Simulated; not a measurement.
# Re(0001) + 4 layers Pt(111) / 4.0 Å vacuum / Re(0001): current against voltage

Wanted: I(V), the biased transmission and the potential profile of Re(0001) + 4 layers Pt(111) / 4.0 Å vacuum / Re(0001).

Method: plane-wave DFT, PBE, PAW files; density and current solved under bias between two reservoirs (Landauer), atoms on ideal sites; PAW set soft_1.

### Step 1. The starting structure

The cell holds 26 atoms: 22 Re and 4 Pt. Cell: a = 2.761 Å, b = 2.761 Å, c = 71.692 Å, α = 90.0°, β = 90.0°, γ = 120.0°. It derives from Re and Pt. Regions: left lead, 15 atoms (11 Re and 4 Pt); right lead, 11 atoms (11 Re). Vacuum lies along c.

### Step 2. Current against voltage

The density is solved on a 8×8 mesh with one point along the slab's normal, since vacuum closes the cell; the transmission takes a finer 24×24 mesh, because tunnelling weighs small parts of the zone. The current is taken at 300 K, and the energy step of 0.036 eV resolves that Fermi function; the density is filled with the wider smearing of 0.1 eV, which the coarser mesh needs. The outer part of each lead acts as a reservoir. Both signs of the bias are run because the two electrodes differ.

Contents of input.yaml:

```yaml
crystal:
  lattice:
    - [2.7608, 0.0, 0.0]
    - [-1.3804, 2.3909229348, 0.0]
    - [0.0, 0.0, 71.6923855848]
  atoms:
    - { symbol: Re, position: [0.3333333333, 0.6666666667, 0.0976393789] }
    - { symbol: Re, position: [0.6666666667, 0.3333333333, 0.1287319417] }
    - { symbol: Re, position: [0.3333333333, 0.6666666667, 0.1598245045] }
    - { symbol: Re, position: [0.6666666667, 0.3333333333, 0.1909170672] }
    - { symbol: Re, position: [0.3333333333, 0.6666666667, 0.22200963] }
    - { symbol: Re, position: [0.6666666667, 0.3333333333, 0.2531021928] }
    - { symbol: Re, position: [0.3333333333, 0.6666666667, 0.2841947556] }
    - { symbol: Re, position: [0.6666666667, 0.3333333333, 0.3152873184] }
    - { symbol: Re, position: [0.3333333333, 0.6666666667, 0.3463798812] }
    - { symbol: Re, position: [0.6666666667, 0.3333333333, 0.377472444] }
    - { symbol: Re, position: [0.3333333333, 0.6666666667, 0.4085650067] }
    - { symbol: Pt, position: [0.6666666667, 0.3333333333, 0.440044113] }
    - { symbol: Pt, position: [0.0, 0.0, 0.4719097628] }
    - { symbol: Pt, position: [0.3333333333, 0.6666666667, 0.5037754127] }
    - { symbol: Pt, position: [0.6666666667, 0.3333333333, 0.5356410625] }
    - { symbol: Re, position: [0.3333333333, 0.6666666667, 0.5914349933] }
    - { symbol: Re, position: [0.6666666667, 0.3333333333, 0.622527556] }
    - { symbol: Re, position: [0.3333333333, 0.6666666667, 0.6536201188] }
    - { symbol: Re, position: [0.6666666667, 0.3333333333, 0.6847126816] }
    - { symbol: Re, position: [0.3333333333, 0.6666666667, 0.7158052444] }
    - { symbol: Re, position: [0.6666666667, 0.3333333333, 0.7468978072] }
    - { symbol: Re, position: [0.3333333333, 0.6666666667, 0.77799037] }
    - { symbol: Re, position: [0.6666666667, 0.3333333333, 0.8090829328] }
    - { symbol: Re, position: [0.3333333333, 0.6666666667, 0.8401754955] }
    - { symbol: Re, position: [0.6666666667, 0.3333333333, 0.8712680583] }
    - { symbol: Re, position: [0.3333333333, 0.6666666667, 0.9023606211] }
kpoints:
  mp_grid: { grid: [8, 8, 1] }
hamiltonian:
  xc: pbe
  pseudopotentials: { kind: paw, paw: { folder: soft_1 } }
scf:
  occupations: { method: fermi_dirac, width: 0.1 }
  max_iter: 80
output:
  current_voltage:
    leads: [[4, 6], [19, 21]]
    bias: [0.5, -0.5, 1.0, -1.0]
    kmesh: [24, 24]
    de: 0.036
    electrode_ends: [14, 15]
  write_potential: true
  write_density: true
  volumetric_format: npy
  elf: true
```

Command:

```bash
> dft run input.yaml --threads 4 --pin off --max-ram 15360MiB --backend cpu --events-out ev --progress --plain --runs-dir out
```

Numbers of over 12 decimals in the logs are rounded to 6 here.

What it wrote:

```text
Engine: dft, aarch64-unknown-linux-gnu
Pseudopotentials: kind: paw
Pseudopotential: Re, paw, valence charge 15, recommended cutoff 420 eV (normal), soft_1/Re.paw
Pseudopotential: Pt, paw, valence charge 18, recommended cutoff 420 eV (normal), soft_1/Pt.paw
Functional definition: PBE
  parameter kappa = 0.804
  parameter beta = 0.066725
  exchange = pbe_x(kappa = kappa, mu = beta*pi^2/3)
  correlation = pbe_c(beta = beta)
Crystal: 26 atoms, lattice volume = 473.231 Å³
Basis set: ecut = 420 eV, 9209 PW (Γ)
Bands: 242, of which v1, the nominal top of the filled ones, is band 201 counted from 1 (200 counted from 0)
Symmetry: 6 space group operations
Space group: P3m1 (ITA 156), of the structure as read, at distance tolerance 7.8e-5 Å
k-points: 10 of 64 (time reversal used)
Non-local potential: Re, projectors of the file, l = 0: 3, l = 1: 2, l = 2: 2, l = 3: 1
Non-local potential: Pt, projectors of the file, l = 0: 3, l = 1: 2, l = 2: 2, l = 3: 1
PAW form: soft (Blöchl's): semilocal exchange-correlation on the pseudo side does not see the compensation charge
PAW one-centre angular grid: Re, 590 points (default); XC on 64 Gauss nodes
PAW one-centre angular grid: Pt, 590 points (default); XC on 64 Gauss nodes
Initial wavefunctions: pseudopotential atomic-orbital guess
Functional: x = pbe(κ = 0.804, μ = 0.219515), c = pbe(β = 0.066725)
SCF iter   1: F=—  HF=-289245.581147 eV  |F-HF|=—  |Δ(HF+E_count)|=         —  Δρ=1.42e-1  dr2=1.04e4  ethr=3.10e-3  ⟨swp⟩=7.0  Hψ=9084  notcnv=0
preconditioner: auto → LDOS  [metal: Δε(μ)=0.010 eV  Ē_g=5.826 eV  σ=0.100 eV  W_gap=0.02  n_scr=114 (ndim 8)  ℏωp=23.8 eV  f_vac=0.157  D(μ)=20.82/eV (n_scr^D=202)  β→1.0]
SCF iter   2: F=—  HF=-289226.716492 eV  |F-HF|=—  |Δ(HF+E_count)|=    1.89e1  Δρ=7.20e-2  dr2=3.05e2  ethr=3.10e-3  ⟨swp⟩=3.4  Hψ=6402  notcnv=0  defer=61
SCF iter   3: F=—  HF=-289221.828884 eV  |F-HF|=—  |Δ(HF+E_count)|=    4.89e0  Δρ=2.44e-2  dr2=1.27e2  ethr=3.10e-3  ⟨swp⟩=3.1  Hψ=6229  notcnv=0  defer=92
SCF iter   4: F=—  HF=-289220.013717 eV  |F-HF|=—  |Δ(HF+E_count)|=    1.82e0  Δρ=8.44e-3  dr2=6.99e0  ethr=3.10e-3  ⟨swp⟩=2.5  Hψ=4781  notcnv=0  defer=100
SCF iter   5: F=—  HF=-289219.940128 eV  |F-HF|=—  |Δ(HF+E_count)|=   7.36e-2  Δρ=4.25e-3  dr2=1.01e0  ethr=1.74e-3  ⟨swp⟩=2.2  Hψ=3788  notcnv=0  defer=93
SCF iter   6: F=—  HF=-289219.902702 eV  |F-HF|=—  |Δ(HF+E_count)|=   3.74e-2  Δρ=2.01e-3  dr2=8.82e-1  ethr=2.52e-4  ⟨swp⟩=2.6  Hψ=3626  notcnv=0  defer=93
SCF iter   7: F=—  HF=-289219.900130 eV  |F-HF|=—  |Δ(HF+E_count)|=   2.57e-3  Δρ=8.78e-4  dr2=4.89e-2  ethr=2.19e-4  ⟨swp⟩=1.8  Hψ=2622  notcnv=0  defer=93
SCF iter   8: F=—  HF=-289219.897913 eV  |F-HF|=—  |Δ(HF+E_count)|=   2.22e-3  Δρ=5.24e-4  dr2=1.58e-2  ethr=1.22e-5  ⟨swp⟩=2.0  Hψ=3310  notcnv=0  defer=93
SCF iter   9: F=—  HF=-289219.897710 eV  |F-HF|=—  |Δ(HF+E_count)|=   2.03e-4  Δρ=2.28e-4  dr2=1.30e-3  ethr=3.92e-6  ⟨swp⟩=1.8  Hψ=2547  notcnv=0  defer=93
SCF iter  10: F=—  HF=-289219.897653 eV  |F-HF|=—  |Δ(HF+E_count)|=   5.69e-5  Δρ=1.03e-4  dr2=1.22e-3  ethr=3.23e-7  ⟨swp⟩=2.0  Hψ=3209  notcnv=0  defer=93
SCF iter  11: F=—  HF=-289219.897638 eV  |F-HF|=—  |Δ(HF+E_count)|=   1.51e-5  Δρ=3.79e-5  dr2=7.48e-5  ethr=3.04e-7  ⟨swp⟩=1.4  Hψ=2373  notcnv=0  defer=93
SCF iter  12: F=—  HF=-289219.898244 eV  |F-HF|=—  |Δ(HF+E_count)|=   6.06e-4  Δρ=1.03e-5  dr2=3.99e-6  ethr=1.86e-8  ⟨swp⟩=2.0  Hψ=3523  notcnv=0  defer=93
SCF iter  13: F=—  HF=-289219.898244 eV  |F-HF|=—  |Δ(HF+E_count)|=   4.90e-8  Δρ=3.27e-6  dr2=2.35e-7  ethr=9.92e-10  ⟨swp⟩=2.0  Hψ=3226  notcnv=0  defer=93
SCF iter  14: F=-289219.898244 eV  HF=-289219.898244 eV  |F-HF|=3.81e-8  |Δ(HF+E_count)|=   6.23e-9  Δρ=1.51e-6  dr2=4.70e-8  ethr=2.49e-11  ⟨swp⟩=10.6  Hψ=7472  notcnv=0
SCF 1 converged in 14 iterations: F = -289219.898244 eV  dr2 = 4.70e-8
  greatest PAW one-centre occupation: 1.000 electrons in one spin orbital (limit 2), on the Pt atom at site 11 (counted from 0), in its partial waves of l = 0
bias +0 V, iteration  1: dr2 2.85e-1 eV, mean Fermi level 18.5532 eV
bias +0 V, iteration  2: dr2 1.36e-2 eV, mean Fermi level 18.5515 eV
bias +0 V, iteration  3: dr2 1.49e-3 eV, mean Fermi level 18.5531 eV
bias +0 V, iteration  4: dr2 4.99e-5 eV, mean Fermi level 18.5538 eV
bias +0 V, iteration  5: dr2 6.66e-6 eV, mean Fermi level 18.5542 eV
bias +0 V, iteration  6: dr2 1.15e-6 eV, mean Fermi level 18.5543 eV
bias +0 V, iteration  7: dr2 8.63e-8 eV, mean Fermi level 18.5545 eV
bias +0.5 V, iteration  1: dr2 7.07e2 eV, mean Fermi level 18.5177 eV
bias +0.5 V, iteration  2: dr2 1.16e2 eV, mean Fermi level 18.5170 eV
bias +0.5 V, iteration  3: dr2 1.40e0 eV, mean Fermi level 18.5217 eV
bias +0.5 V, iteration  4: dr2 1.83e-2 eV, mean Fermi level 18.5226 eV
bias +0.5 V, iteration  5: dr2 1.54e-3 eV, mean Fermi level 18.5229 eV
bias +0.5 V, iteration  6: dr2 2.32e-4 eV, mean Fermi level 18.5225 eV
bias +0.5 V, iteration  7: dr2 6.71e-6 eV, mean Fermi level 18.5226 eV
bias +0.5 V, iteration  8: dr2 3.48e-6 eV, mean Fermi level 18.5226 eV
bias +0.5 V, iteration  9: dr2 3.89e-7 eV, mean Fermi level 18.5227 eV
bias +0.5 V, iteration 10: dr2 5.30e-8 eV, mean Fermi level 18.5227 eV
bias -0.5 V, iteration  1: dr2 1.92e0 eV, mean Fermi level 18.5839 eV
bias -0.5 V, iteration  2: dr2 4.11e-1 eV, mean Fermi level 18.5835 eV
bias -0.5 V, iteration  3: dr2 5.26e-3 eV, mean Fermi level 18.5833 eV
bias -0.5 V, iteration  4: dr2 1.23e-3 eV, mean Fermi level 18.5833 eV
bias -0.5 V, iteration  5: dr2 3.29e-4 eV, mean Fermi level 18.5834 eV
bias -0.5 V, iteration  6: dr2 8.09e-6 eV, mean Fermi level 18.5834 eV
bias -0.5 V, iteration  7: dr2 2.46e-6 eV, mean Fermi level 18.5834 eV
bias -0.5 V, iteration  8: dr2 6.38e-8 eV, mean Fermi level 18.5834 eV
bias +1 V, iteration  1: dr2 6.66e-1 eV, mean Fermi level 18.4933 eV
bias +1 V, iteration  2: dr2 1.20e-1 eV, mean Fermi level 18.4933 eV
bias +1 V, iteration  3: dr2 5.31e-2 eV, mean Fermi level 18.4937 eV
bias +1 V, iteration  4: dr2 2.51e-2 eV, mean Fermi level 18.4931 eV
bias +1 V, iteration  5: dr2 2.64e-3 eV, mean Fermi level 18.4934 eV
bias +1 V, iteration  6: dr2 7.65e-5 eV, mean Fermi level 18.4932 eV
bias +1 V, iteration  7: dr2 1.56e-5 eV, mean Fermi level 18.4932 eV
bias +1 V, iteration  8: dr2 3.21e-6 eV, mean Fermi level 18.4932 eV
bias +1 V, iteration  9: dr2 7.59e-7 eV, mean Fermi level 18.4932 eV
bias +1 V, iteration 10: dr2 4.08e-8 eV, mean Fermi level 18.4932 eV
bias -1 V, iteration  1: dr2 6.54e0 eV, mean Fermi level 18.6205 eV
bias -1 V, iteration  2: dr2 1.79e0 eV, mean Fermi level 18.6150 eV
bias -1 V, iteration  3: dr2 1.93e-1 eV, mean Fermi level 18.6192 eV
bias -1 V, iteration  4: dr2 1.85e-2 eV, mean Fermi level 18.6181 eV
bias -1 V, iteration  5: dr2 3.69e-3 eV, mean Fermi level 18.6177 eV
bias -1 V, iteration  6: dr2 4.94e-4 eV, mean Fermi level 18.6178 eV
bias -1 V, iteration  7: dr2 3.49e-5 eV, mean Fermi level 18.6179 eV
bias -1 V, iteration  8: dr2 6.56e-6 eV, mean Fermi level 18.6179 eV
bias -1 V, iteration  9: dr2 1.04e-6 eV, mean Fermi level 18.6179 eV
bias -1 V, iteration 10: dr2 1.45e-7 eV, mean Fermi level 18.6179 eV
bias -1 V, iteration 11: dr2 1.36e-8 eV, mean Fermi level 18.6179 eV
transmission: 358 of 3477 steps passed
transmission: 700 of 3477 steps passed
[...]
transmission: 3477 of 3477 steps passed
WARN: The output density's exchange-correlation potential varies sharply where the density is thin. Do not read a vacuum level from v_tot or v_xc, or from such a field of the output density. On a cell that repeats whose density bears no net charge and no dipole along the vacuum's axis use v_es (v_loc + v_h of the components); under efield.dipole_correction with no amplitude use v_es + v_field, which holds any externa [...]
SCF converged after 14 iterations
Free energy (F): -289219.898244 eV
Harris-Foulkes:  -289219.898244 eV  (|F-HF|=3.81e-8)
Internal energy: -289219.027797 eV  (E = F + TS)
E sigma→0 (E₀):  -289219.463020 eV
Entropy (-TS):   -0.870446 eV (-33.479 meV/atom)
Fermi energy:    18.547063 eV
--- Per-component energies (eV) ---
  E_band       = -4233.389652
  E_kinetic    = 13882.543917
  E_local      = -745629.102659  (includes V_loc(G=0)·N_el)
  E_nonlocal   = 2580.527336
  E_hartree    = 368499.073026
  E_xc         = -8768.800602
  E_vxc        = -7461.183558  (∫ρ·V_xc dr)
  E_paw        = -229436.583027  (= ΣΔE_a)
  E_vpaw       = -4604.261137  (= ΣTr[D̂ρ^β])
  E_aug_tail   = 0.005801  (compensation charges beyond the density's cutoff)
  E_ewald      = 309653.308410
  E_smearing   = -0.870446  (= −TS)
  E_closure    = 0.000000  (closes the sum)
  Σ components = -289219.898244   (vs F -289219.898244, Δ=0.00e0)
--- Band table (eV; the first three rows and the last of 10) ---
  k-point 0: bands = [... 197 lower, 17.4693, 17.5134, 17.6124, 17.6124, 17.6167, 17.6167, 17.7228, 17.7228, ... 37 higher]
  k-point 1: bands = [... 197 lower, 17.5961, 17.6086, 17.6721, 17.7053, 17.7299, 17.7636, 17.7816, 17.7931, ... 37 higher]
  k-point 2: bands = [... 197 lower, 17.8999, 17.9161, 18.1526, 18.1654, 18.4185, 18.4310, 18.4903, 18.7127, ... 37 higher]
  k-point 9: bands = [... 197 lower, 18.4975, 18.5302, 18.6854, 18.7009, 18.7685, 19.0793, 19.1140, 19.6722, ... 37 higher]
--- Current–voltage curve ---
  leads      : [4, 6] from 7.00 to 29.29 and [19, 21] from 42.40 to 64.69 Å, reservoirs outside 21.19 and 50.51
  electrodes : end at 38.40 and 42.40 Å
  density    : 308 bands, filled at a thermal energy of 1.000e-1 eV; current at 300 K
  bias (V)   current (A)   every other point   every other energy   edges, levels   drop (V)   electrons moved   misfit (meV)   iterations
        +0      0.0000e0            0.0000e0             0.0000e0        0.0000e0     +0.000            0.00e0           96.5   7
      +0.5     5.1782e-6           4.5232e-6            5.1257e-6       1.9196e-7     +0.417           2.91e-3           52.7   10
      -0.5    -4.5604e-6          -4.4733e-6           -4.5667e-6       6.9731e-8     -0.437          -5.69e-3          111.9   8
        +1     1.0656e-5           1.1041e-5            1.0661e-5       3.5737e-7     +0.890           9.00e-3           76.6   10
        -1    -7.9496e-6          -8.1388e-6           -7.9381e-6       2.8500e-7     -0.925          -1.44e-2          124.5   11
  At 0 V the conductance is 9.7246e-6 S, 1.4732e14 S/m².
```

It took 28 min on 4 threads of Arm Neoverse V1, shared host; peak memory 3.9 GiB.

The column dr2 measures how far the density is from self-consistency, as an energy; F and HF (Harris–Foulkes) agree once it is small.

This step gave:

```
free energy                               : -289219.8982 eV
energy at zero smearing                   : -289219.4630 eV
Fermi energy                              : 18.55 eV
conductance at 0 V                        : 1.47e14 S/m²
conductance at 0 V per cell               : 0.1255 G₀
current at 0.5 V                          : 5.18e-6 A
voltage drop at 0.5 V                     : 0.4172 V
current at -0.5 V                         : -4.56e-6 A
voltage drop at -0.5 V                    : -0.4365 V
current at 1 V                            : 1.07e-5 A
voltage drop at 1 V                       : 0.8898 V
current at -1 V                           : -7.95e-6 A
voltage drop at -1 V                      : -0.9249 V
cell area                                 : 6.601 Å²
I/V at the lowest positive bias, per cell : 0.1337 G₀
```

Cell area 6.601 Å². Current through one cell, I against bias:

```tsv
bias (V)	current through one cell, I (μA)
-1.000	-7.95
-0.500	-4.56
0.000	0
0.500	5.18
1.000	10.7
```

Curves for up to five of the biases; the window between the two Fermi levels is ±V/2. The transmission per spin, zone mean by energy, zero at the mean Fermi level; read off at these points:

```tsv
energy (eV)	0 V	0.5 V	-0.5 V	1 V	-1 V
-0.792	-	-	-	0.0840	0.142
-0.720	-	-	-	0.114	0.116
-0.648	-	-	-	0.0824	0.0952
-0.540	-	0.143	0.169	0.0795	0.0997
-0.468	-	0.135	0.165	0.0757	0.0924
-0.396	-	0.160	0.148	0.105	0.179
-0.324	-	0.0979	0.121	0.166	0.152
-0.252	0.168	0.122	0.119	0.169	0.148
-0.144	0.114	0.140	0.162	0.189	0.0950
-0.072	0.106	0.160	0.142	0.175	0.105
0.000	0.128	0.128	0.0946	0.159	0.0878
0.072	0.143	0.136	0.0902	0.141	0.0963
0.108	0.170	0.104	0.0957	0.153	0.106
0.144	0.158	0.117	0.103	0.129	0.111
0.216	0.196	0.134	0.0887	0.131	0.0812
0.252	0.185	0.136	0.107	0.122	0.0874
0.324	-	0.159	0.139	0.102	0.0657
0.396	-	0.174	0.128	0.0823	0.0542
0.468	-	0.155	0.144	0.0887	0.0898
0.540	-	0.130	0.140	0.154	0.111
0.648	-	-	-	0.156	0.110
0.720	-	-	-	0.140	0.118
0.792	-	-	-	0.111	0.115
```

Open channels of the leads at 0 V, zone mean against energy, zero at the Fermi level:

```tsv
energy (eV)	channels left	channels right
-0.288	1.44	1.42
-0.252	1.43	1.37
-0.216	1.36	1.39
-0.180	1.44	1.44
-0.144	1.42	1.36
-0.108	1.30	1.30
-0.072	1.32	1.31
-0.036	1.29	1.28
0.000	1.26	1.26
0.036	1.26	1.27
0.072	1.26	1.33
0.108	1.29	1.29
0.144	1.29	1.29
0.180	1.30	1.28
0.216	1.30	1.31
0.252	1.35	1.34
0.288	1.34	1.34
```

The Hartree potential energy less that at 0 V, planar mean (0.5 V) oscillates, so the rows of the table below give means over windows of 2.5 Å about each position, cut where the curve ends. Its maxima inside the range that stand out by 2 % of the span (Å: eV): 6.0: 0.219, 27.1: 0.171, 31.6: 0.165, 34.0: 0.172, 36.1: 0.186, 38.5: 0.189, 42.4: -0.0592, 45.6: -0.178, 49.1: -0.218. Its minima: 25.9: 0.155, 30.4: 0.149, 32.8: 0.134, 34.7: 0.141, 37.6: 0.138, 41.9: -0.0829, 44.8: -0.194, 47.9: -0.230, 64.7: -0.282.

Table of Hartree potential energy less that at 0 V, planar mean by z; means over each step:

```tsv
z (Å)	0.5 V (eV)	-0.5 V (eV)	1 V (eV)	-1 V (eV)
0.0	-0.00243	-0.00169	-0.00335	9.8e-5
2.5	0.0888	-0.0925	0.179	-0.182
5.0	0.195	-0.197	0.393	-0.392
7.5	0.218	-0.221	0.439	-0.436
10.0	0.218	-0.220	0.438	-0.436
12.5	0.216	-0.219	0.436	-0.434
15.0	0.211	-0.215	0.430	-0.430
17.5	0.200	-0.206	0.415	-0.421
20.0	0.189	-0.202	0.399	-0.414
22.5	0.175	-0.188	0.381	-0.407
25.0	0.164	-0.186	0.359	-0.390
27.5	0.167	-0.171	0.344	-0.388
30.0	0.159	-0.156	0.346	-0.366
32.5	0.151	-0.183	0.356	-0.393
35.0	0.159	-0.188	0.354	-0.402
37.5	0.160	-0.187	0.350	-0.401
40.0	0.0564	-0.0643	0.0903	-0.122
42.5	-0.101	0.223	-0.311	0.489
45.0	-0.182	0.222	-0.417	0.478
47.5	-0.214	0.238	-0.475	0.506
50.0	-0.234	0.241	-0.498	0.512
52.5	-0.258	0.254	-0.529	0.532
55.0	-0.264	0.263	-0.537	0.545
57.5	-0.277	0.274	-0.554	0.558
60.0	-0.280	0.278	-0.558	0.562
62.5	-0.281	0.278	-0.559	0.563
65.0	-0.281	0.279	-0.560	0.564
67.5	-0.232	0.229	-0.463	0.464
70.0	-0.116	0.112	-0.230	0.228
```

Valence density in the ca plane at fractional y = 0.667, with atoms of Re and Pt within 0.2 Å of it. It is the smooth field of the valence electrons, not physical close to the nuclei.

Ten even steps from '0' (0 e/Å³) to '9' (10 e/Å³), each cell a mean:
```
00011100000000001100000000000000011000000000
00011100000000001100000000000000011000000000
00000000001100001000000000011000000000011000
00000000135410000000000000233100000000134200
00000000269830000000000001466310000000366410
00000000269830000000000001466310000000366410
00000000146410000000000000244200000000144200
00000000011100000000000000011000000000011000
```
Columns run along c (16.0 Å, from fractional 0.45 to 0.68 of the cell), rows up along a (2.8 Å). Atoms in or near the plane, at fractional coordinates: Pt at (0.50, 0.33), Re at (0.59, 0.33), Re at (0.65, 0.33).

(Continued in part 2 of 2.)

[Logs are printed without paths, hosts, clocks, repeated set-up lines and the standing remarks that a program may print on its own settings, such as how far it seeks lower states.]

[Hosts, paths, dates, database ids (printed as entryN), source tags and the programs' standing remarks are cut or masked in the printed files.]
